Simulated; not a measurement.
# Photoemission of amorphous ZnInGaO4, part 2 of 8

How wide do site differences make the core lines of amorphous ZnInGaO4? Spin–orbit coupling is left out of the bands throughout.

DFT, PBEsol, plane-wave PAW, scalar-relativistic; PAW set soft_1.

So far: Set-up; Relaxing the atoms.

### 3. Dynamics at 3000 K

A short run with the thermostat set to 3000 K, starting from rest and too brief to equilibrate, lets the random network rearrange; the cutoff and mesh are cut down, since only a plausible structure is wanted. It starts from the last accepted geometry of the run before, which hadn't met its force target.

Input file input.yaml:

```yaml
crystal:
  lattice:
    - [8.1395259791, 0.0, 0.0]
    - [0.0, 8.1395259791, 0.0]
    - [0.0, 0.0, 8.1395259791]
  atoms:
    - { symbol: In, position: [0.93403756, 0.20818067, 0.73081737] }
    - { symbol: In, position: [0.08045493, 0.53175222, 0.13793506] }
    - { symbol: In, position: [0.61209277, 0.89072939, 0.34762528] }
    - { symbol: In, position: [0.52799954, 0.78396383, 0.83720993] }
    - { symbol: In, position: [0.23492167, 0.91849071, 0.20604468] }
    - { symbol: In, position: [0.5643852, 0.262833, 0.24091108] }
    - { symbol: Ga, position: [0.5583421, 0.21728538, 0.64911581] }
    - { symbol: Ga, position: [0.17100996, 0.28838227, 0.40977779] }
    - { symbol: Ga, position: [0.47577341, 0.58439705, 0.43227063] }
    - { symbol: Ga, position: [0.79674726, 0.86694766, 0.7092316] }
    - { symbol: Ga, position: [0.26315931, 0.47810917, 0.7288363] }
    - { symbol: Ga, position: [0.74921513, 0.4393719, -0.0535912] }
    - { symbol: Zn, position: [0.82270921, 0.50652249, 0.48024885] }
    - { symbol: Zn, position: [0.134656, 0.82508871, 0.88444942] }
    - { symbol: Zn, position: [0.40560065, 0.14616687, 0.95484209] }
    - { symbol: Zn, position: [0.26635777, 0.90521672, 0.60386883] }
    - { symbol: Zn, position: [0.87674196, 0.16974613, 0.24748309] }
    - { symbol: Zn, position: [0.40067665, 0.52860781, 0.10703375] }
    - { symbol: O, position: [0.26420654, 0.47918761, 0.50023036] }
    - { symbol: O, position: [0.5991973, 0.40436741, 0.52759313] }
    - { symbol: O, position: [-0.00115572, 0.96849755, 0.75363553] }
    - { symbol: O, position: [0.33472785, 0.13807942, 0.52785703] }
    - { symbol: O, position: [0.69116126, 0.64535478, 0.34413822] }
    - { symbol: O, position: [0.92265422, 0.71807327, 0.57181499] }
    - { symbol: O, position: [0.33317825, -0.04309538, 0.82449887] }
    - { symbol: O, position: [0.86949031, 0.38598562, 0.12745226] }
    - { symbol: O, position: [0.69529528, 0.23996913, 0.83952395] }
    - { symbol: O, position: [0.69005972, 0.04065556, 0.57090376] }
    - { symbol: O, position: [0.0579347, 0.41562433, 0.83894898] }
    - { symbol: O, position: [1.04169924, 0.79089753, 0.09366504] }
    - { symbol: O, position: [0.40113712, 1.07530402, 0.36765089] }
    - { symbol: O, position: [-0.03526422, 0.82627772, 0.4378427] }
    - { symbol: O, position: [0.40736721, 0.72019501, 0.25947199] }
    - { symbol: O, position: [0.46676956, 0.7653845, 0.57631096] }
    - { symbol: O, position: [1.11207422, 0.14694222, 0.24030171] }
    - { symbol: O, position: [0.37338501, 0.29074384, 0.78400278] }
    - { symbol: O, position: [0.91148109, 0.52941621, 0.80521913] }
    - { symbol: O, position: [0.28832158, 0.63998702, 0.87720551] }
    - { symbol: O, position: [0.95866025, 0.30772357, 0.49575725] }
    - { symbol: O, position: [0.58695691, 0.57941359, -0.02620841] }
    - { symbol: O, position: [0.14079149, 0.814952, 0.43073811] }
    - { symbol: O, position: [0.47821102, 1.0030761, 0.11009032] }
kpoints:
  mp_grid: { grid: [1, 1, 1] }
scf:
  occupations: { method: fermi_dirac, width: 0.1 }
  n_extra_bands: 27
hamiltonian:
  xc: pbesol
  pseudopotentials: { kind: paw, paw: { folder: soft_1 }, xc_functional: pbe }
output:
  forces: true
basis:
  ecutwfc: 320
md:
  timestep: 1.5
  n_steps: 495
  ensemble: nvt_langevin
  temperature: 3000
  seed: 2
```

On the command line:

```
dft run input.yaml --threads 8 --pin off --max-ram 23552MiB --backend cpu --events-out ev --progress --plain --runs-dir out
```

Numbers of over 12 decimals in the logs are rounded to 6 here.

Log:

```text
Warning: md: disabling space-group detection — thermal motion breaks the input geometry's symmetry, so no spatial operation reduces the k-mesh or symmetrises the density; time reversal is kept, so that k and −k are solved as one point where they differ and the mesh holds both, and exact exchange and, on two spinor components, a DFT+U term hold to it where the run has them: on two components no moment then forms, and  [...]
[...]
Crystal: 42 atoms, lattice volume = 539.259 Å³
Basis set: ecut = 320 eV, 6979 PW (Γ), exchange–correlation on 96×96×96 points (8 copies of the dense FFT grid, shifted against one another)
Bands: 213, of which v1, the nominal top of the filled ones, is band 186 counted from 1 (185 counted from 0)
Symmetry: 1 space group operations
k-points: 1
[...]
SCF iter   1: F=—  HF=-88774.296870 eV  |F-HF|=—  |Δ(HF+E_count)|=         —  Δρ=1.57e-1  dr2=2.85e2  ethr=3.10e-3  ⟨swp⟩=6.0  Hψ=808  notcnv=0
[...]
SCF iter  15: F=-88737.462579 eV  HF=-88737.462579 eV  |F-HF|=1.24e-8  |Δ(HF+E_count)|=   6.44e-8  Δρ=3.74e-6  dr2=4.12e-8  ethr=1.13e-11  ⟨swp⟩=4.0  Hψ=691  notcnv=0
SCF 1 converged in 15 iterations: F = -88737.462579 eV  dr2 = 4.12e-8
[...]
md step     0: t =     0.00 fs  T =     0.0 K  F+E_penalty+E_count = -88737.46257876 eV  E_kin = 0.000000 eV  (15 SCF iters)
[...]
SCF iter   8: F=-88737.465089 eV  HF=-88737.465089 eV  |F-HF|=1.89e-9  |Δ(HF+E_count)|=  9.75e-10  Δρ=1.30e-6  dr2=1.05e-8  ethr=1.13e-11  ⟨swp⟩=4.0  Hψ=682  notcnv=0
SCF 2 converged in 8 iterations: F = -88737.465089 eV  dr2 = 1.05e-8
md step     1: t =     1.50 fs  T =   105.3 K  F+E_penalty+E_count = -88737.46508912 eV  E_kin = 0.571519 eV  (8 SCF iters)
[...]
SCF iter   9: F=-88737.457332 eV  HF=-88737.457332 eV  |F-HF|=1.54e-9  |Δ(HF+E_count)|=   1.01e-8  Δρ=1.51e-6  dr2=1.38e-8  ethr=1.13e-11  ⟨swp⟩=4.0  Hψ=642  notcnv=0
SCF 3 converged in 9 iterations: F = -88737.457332 eV  dr2 = 1.38e-8
md step     2: t =     3.00 fs  T =   214.0 K  F+E_penalty+E_count = -88737.45733200 eV  E_kin = 1.161790 eV  (9 SCF iters)
[... from here on, the SCF cycles and remarks between the steps are left out ...]
md step     3: t =     4.50 fs  T =   319.4 K  F+E_penalty+E_count = -88737.42868375 eV  E_kin = 1.733908 eV  (9 SCF iters)
md step     4: t =     6.00 fs  T =   360.4 K  F+E_penalty+E_count = -88737.37314562 eV  E_kin = 1.956450 eV  (9 SCF iters)
md step     5: t =     7.50 fs  T =   397.1 K  F+E_penalty+E_count = -88737.29753166 eV  E_kin = 2.155614 eV  (8 SCF iters)
md step     6: t =     9.00 fs  T =   444.8 K  F+E_penalty+E_count = -88737.20732879 eV  E_kin = 2.414938 eV  (8 SCF iters)
md step     7: t =    10.50 fs  T =   496.4 K  F+E_penalty+E_count = -88737.08484912 eV  E_kin = 2.694796 eV  (8 SCF iters)
md step     8: t =    12.00 fs  T =   582.6 K  F+E_penalty+E_count = -88736.93239985 eV  E_kin = 3.162939 eV  (8 SCF iters)
md step     9: t =    13.50 fs  T =   721.4 K  F+E_penalty+E_count = -88736.77308269 eV  E_kin = 3.916526 eV  (8 SCF iters)
md step    10: t =    15.00 fs  T =   789.5 K  F+E_penalty+E_count = -88736.60929725 eV  E_kin = 4.285973 eV  (10 SCF iters)
md step    11: t =    16.50 fs  T =   813.7 K  F+E_penalty+E_count = -88736.44693592 eV  E_kin = 4.417746 eV  (8 SCF iters)
md step    12: t =    18.00 fs  T =   831.3 K  F+E_penalty+E_count = -88736.27467797 eV  E_kin = 4.512916 eV  (8 SCF iters)
md step    13: t =    19.50 fs  T =   909.1 K  F+E_penalty+E_count = -88736.08637635 eV  E_kin = 4.935423 eV  (8 SCF iters)
md step    14: t =    21.00 fs  T =   882.2 K  F+E_penalty+E_count = -88735.89553011 eV  E_kin = 4.789156 eV  (8 SCF iters)
md step    15: t =    22.50 fs  T =   884.0 K  F+E_penalty+E_count = -88735.71443918 eV  E_kin = 4.799246 eV  (8 SCF iters)
md step    16: t =    24.00 fs  T =  1053.7 K  F+E_penalty+E_count = -88735.52863150 eV  E_kin = 5.720367 eV  (8 SCF iters)
md step    17: t =    25.50 fs  T =  1069.0 K  F+E_penalty+E_count = -88735.35179600 eV  E_kin = 5.803595 eV  (8 SCF iters)
md step    18: t =    27.00 fs  T =  1063.6 K  F+E_penalty+E_count = -88735.20659306 eV  E_kin = 5.774077 eV  (8 SCF iters)
md step    19: t =    28.50 fs  T =  1079.2 K  F+E_penalty+E_count = -88735.07322354 eV  E_kin = 5.858899 eV  (8 SCF iters)
md step    20: t =    30.00 fs  T =  1130.3 K  F+E_penalty+E_count = -88734.93907203 eV  E_kin = 6.136162 eV  (10 SCF iters)
md step    21: t =    31.50 fs  T =  1227.0 K  F+E_penalty+E_count = -88734.80067141 eV  E_kin = 6.661375 eV  (8 SCF iters)
md step    22: t =    33.00 fs  T =  1253.3 K  F+E_penalty+E_count = -88734.66181660 eV  E_kin = 6.804211 eV  (8 SCF iters)
md step    23: t =    34.50 fs  T =  1340.9 K  F+E_penalty+E_count = -88734.50392889 eV  E_kin = 7.279401 eV  (8 SCF iters)
md step    24: t =    36.00 fs  T =  1376.9 K  F+E_penalty+E_count = -88734.31103315 eV  E_kin = 7.474975 eV  (8 SCF iters)
md step    25: t =    37.50 fs  T =  1344.6 K  F+E_penalty+E_count = -88734.08328255 eV  E_kin = 7.299822 eV  (8 SCF iters)
md step    26: t =    39.00 fs  T =  1345.9 K  F+E_penalty+E_count = -88733.84436793 eV  E_kin = 7.306874 eV  (8 SCF iters)
md step    27: t =    40.50 fs  T =  1314.4 K  F+E_penalty+E_count = -88733.62977203 eV  E_kin = 7.135949 eV  (8 SCF iters)
md step    28: t =    42.00 fs  T =  1294.2 K  F+E_penalty+E_count = -88733.41452750 eV  E_kin = 7.025842 eV  (8 SCF iters)
md step    29: t =    43.50 fs  T =  1215.9 K  F+E_penalty+E_count = -88733.20302454 eV  E_kin = 6.600983 eV  (8 SCF iters)
md step    30: t =    45.00 fs  T =  1246.7 K  F+E_penalty+E_count = -88732.98943237 eV  E_kin = 6.768185 eV  (10 SCF iters)
md step    31: t =    46.50 fs  T =  1284.5 K  F+E_penalty+E_count = -88732.75819997 eV  E_kin = 6.973321 eV  (7 SCF iters)
md step    32: t =    48.00 fs  T =  1345.6 K  F+E_penalty+E_count = -88732.54649812 eV  E_kin = 7.304961 eV  (8 SCF iters)
md step    33: t =    49.50 fs  T =  1477.5 K  F+E_penalty+E_count = -88732.34108569 eV  E_kin = 8.021348 eV  (8 SCF iters)
md step    34: t =    51.00 fs  T =  1545.7 K  F+E_penalty+E_count = -88732.08162539 eV  E_kin = 8.391384 eV  (8 SCF iters)
md step    35: t =    52.50 fs  T =  1565.2 K  F+E_penalty+E_count = -88731.76604151 eV  E_kin = 8.497116 eV  (8 SCF iters)
md step    36: t =    54.00 fs  T =  1523.6 K  F+E_penalty+E_count = -88731.34886307 eV  E_kin = 8.271730 eV  (8 SCF iters)
md step    37: t =    55.50 fs  T =  1422.0 K  F+E_penalty+E_count = -88730.82994147 eV  E_kin = 7.719846 eV  (8 SCF iters)
md step    38: t =    57.00 fs  T =  1446.0 K  F+E_penalty+E_count = -88730.28801697 eV  E_kin = 7.850303 eV  (8 SCF iters)
md step    39: t =    58.50 fs  T =  1392.7 K  F+E_penalty+E_count = -88729.83505128 eV  E_kin = 7.560917 eV  (8 SCF iters)
[...]
md step    52: t =    78.00 fs  T =  1871.6 K  F+E_penalty+E_count = -88729.92365750 eV  E_kin = 10.160754 eV  (10 SCF iters)
md step    53: t =    79.50 fs  T =  1943.3 K  F+E_penalty+E_count = -88729.92213552 eV  E_kin = 10.549820 eV  (10 SCF iters)
md step    54: t =    81.00 fs  T =  1816.7 K  F+E_penalty+E_count = -88729.82977576 eV  E_kin = 9.862491 eV  (11 SCF iters)
md step    55: t =    82.50 fs  T =  1773.6 K  F+E_penalty+E_count = -88729.68063381 eV  E_kin = 9.628768 eV  (10 SCF iters)
md step    56: t =    84.00 fs  T =  1756.5 K  F+E_penalty+E_count = -88729.48401717 eV  E_kin = 9.536101 eV  (9 SCF iters)
md step    57: t =    85.50 fs  T =  1721.6 K  F+E_penalty+E_count = -88729.21692547 eV  E_kin = 9.346430 eV  (9 SCF iters)
md step    58: t =    87.00 fs  T =  1781.9 K  F+E_penalty+E_count = -88728.86008259 eV  E_kin = 9.674021 eV  (11 SCF iters)
md step    59: t =    88.50 fs  T =  1778.1 K  F+E_penalty+E_count = -88728.45287615 eV  E_kin = 9.653298 eV  (11 SCF iters)
md step    60: t =    90.00 fs  T =  1737.6 K  F+E_penalty+E_count = -88728.08690701 eV  E_kin = 9.433285 eV  (14 SCF iters)
md step    61: t =    91.50 fs  T =  1784.5 K  F+E_penalty+E_count = -88727.80221869 eV  E_kin = 9.687709 eV  (10 SCF iters)
md step    62: t =    93.00 fs  T =  1910.7 K  F+E_penalty+E_count = -88727.64979953 eV  E_kin = 10.372886 eV  (10 SCF iters)
SCF iter   1: F=—  HF=-88727.673344 eV  |F-HF|=—  |Δ(HF+E_count)|=         —  Δρ=1.46e-3  dr2=1.16e-2  ethr=1.05e-5  ⟨swp⟩=3.0  Hψ=571  notcnv=0  defer=13
[...]
SCF iter  11: F=-88727.671923 eV  HF=-88727.671923 eV  |F-HF|=2.56e-8  |Δ(HF+E_count)|=   9.91e-9  Δρ=2.39e-6  dr2=3.23e-8  ethr=1.13e-11  ⟨swp⟩=4.0  Hψ=639  notcnv=0
SCF 64 converged in 11 iterations: F = -88727.671923 eV  dr2 = 3.23e-8
md step    63: t =    94.50 fs  T =  1895.9 K  F+E_penalty+E_count = -88727.67192320 eV  E_kin = 10.292937 eV  (11 SCF iters)
SCF iter   1: F=—  HF=-88727.815997 eV  |F-HF|=—  |Δ(HF+E_count)|=         —  Δρ=8.82e-4  dr2=1.88e-3  ethr=3.12e-5  ⟨swp⟩=3.0  Hψ=504  notcnv=0  defer=13
[...]
```

Wall time 13 min (8 threads of Arm Neoverse V1, shared host); peak memory 0.75 GiB.

In the SCF lines HF is the Harris–Foulkes energy and dr2 the Hartree energy of the density residual, in eV; the loop may stop once dr2 is under the threshold and the program's other checks hold. Hψ counts applications of the Hamiltonian.

Rows from the run:

```csv
time (fs),T (K),potential (meV/atom)
0.0,0,0.0
49.5,1478,121.9
99.0,2021,221.2
148.5,2232,254.7
198.0,2510,167.8
247.5,2553,178.4
297.0,2822,184.0
346.5,3532,138.3
396.0,3514,91.9
445.5,3686,96.8
495.0,2737,76.0
544.5,2402,91.3
594.0,2400,105.4
643.5,2960,133.3
693.0,3346,133.1
742.5,3567,154.3
```

Mean square displacement at the end: In 0.90 Å², Ga 1.2 Å², Zn 1.7 Å², O 3.5 Å².

From the last frames. Pair distribution g(r) against r; read off at these points:

```csv
r (Å),O–O,O–In,O–Ga,In–In,In–Ga
0.04,0,0,0,0,0
0.25,0,0,0,0,0
0.46,0,0,0,0,0
0.68,0,0,0,0,0
0.96,0,0,0,0,0
1.18,0,0,0,0,0
1.39,0,0,0,0,0
1.60,0.305,0,0.611,0,0
1.82,0,0.476,6.03,0,0
2.03,0,4.57,1.14,0,0
2.31,0.488,0.976,0.879,0,0
2.53,1.43,0.655,0.736,0,0
2.74,2.02,0.696,0.209,0.556,0
2.96,1.47,0.778,0.659,0,2.16
3.17,2.06,0.0521,0.521,0.833,0.625
3.38,1.30,0.868,0.503,5.85,5.12
3.67,1.21,0.428,1.17,0,0.622
3.88,0.903,0.833,1.25,0,0.278
4.10,1.04,0.936,0.780,0,0.873
4.31,0.606,0.648,1.58,0,0.451
4.52,0.601,1.89,1.43,0,1.23
4.74,0.653,2.05,0.839,0.373,0.653
5.02,1.11,0.934,0.975,0.830,0.166
5.23,1.46,0.802,0.859,1.37,0.916
5.45,1.03,0.458,0.934,3.24,1.83
5.52,1.48,0.893,0.584,3.16,1.51
5.66,0.889,1.26,0.783,1.83,1.17
```

Beyond half the shortest lattice vector, 4.1 Å, g(r) counts periodic images.

This step gave:

| Property | Result |
| --- | --- |
| free energy | -88730.9811 eV |
| energy at zero smearing | -88730.9479 eV |
| smearing term TS | 0.06643 eV |
| Fermi energy | 8.651 eV |
| gap by band count | 0.6748 eV |
| symmetry operations | 1 |

(Continued in part 3 of 8.)

[Logs are printed without paths, hosts, clocks, repeated set-up lines and the standing remarks that a program may print on its own settings, such as how far it seeks lower states.]

[Hosts, paths, dates, database ids (printed as entryN), source tags and the programs' standing remarks are cut or masked in the printed files.]

[Maps of the electrostatic potential energy from the program leave out the sawtooth potential of an applied field or a dipole correction, so their vacuum need not be flat; work functions include it.]
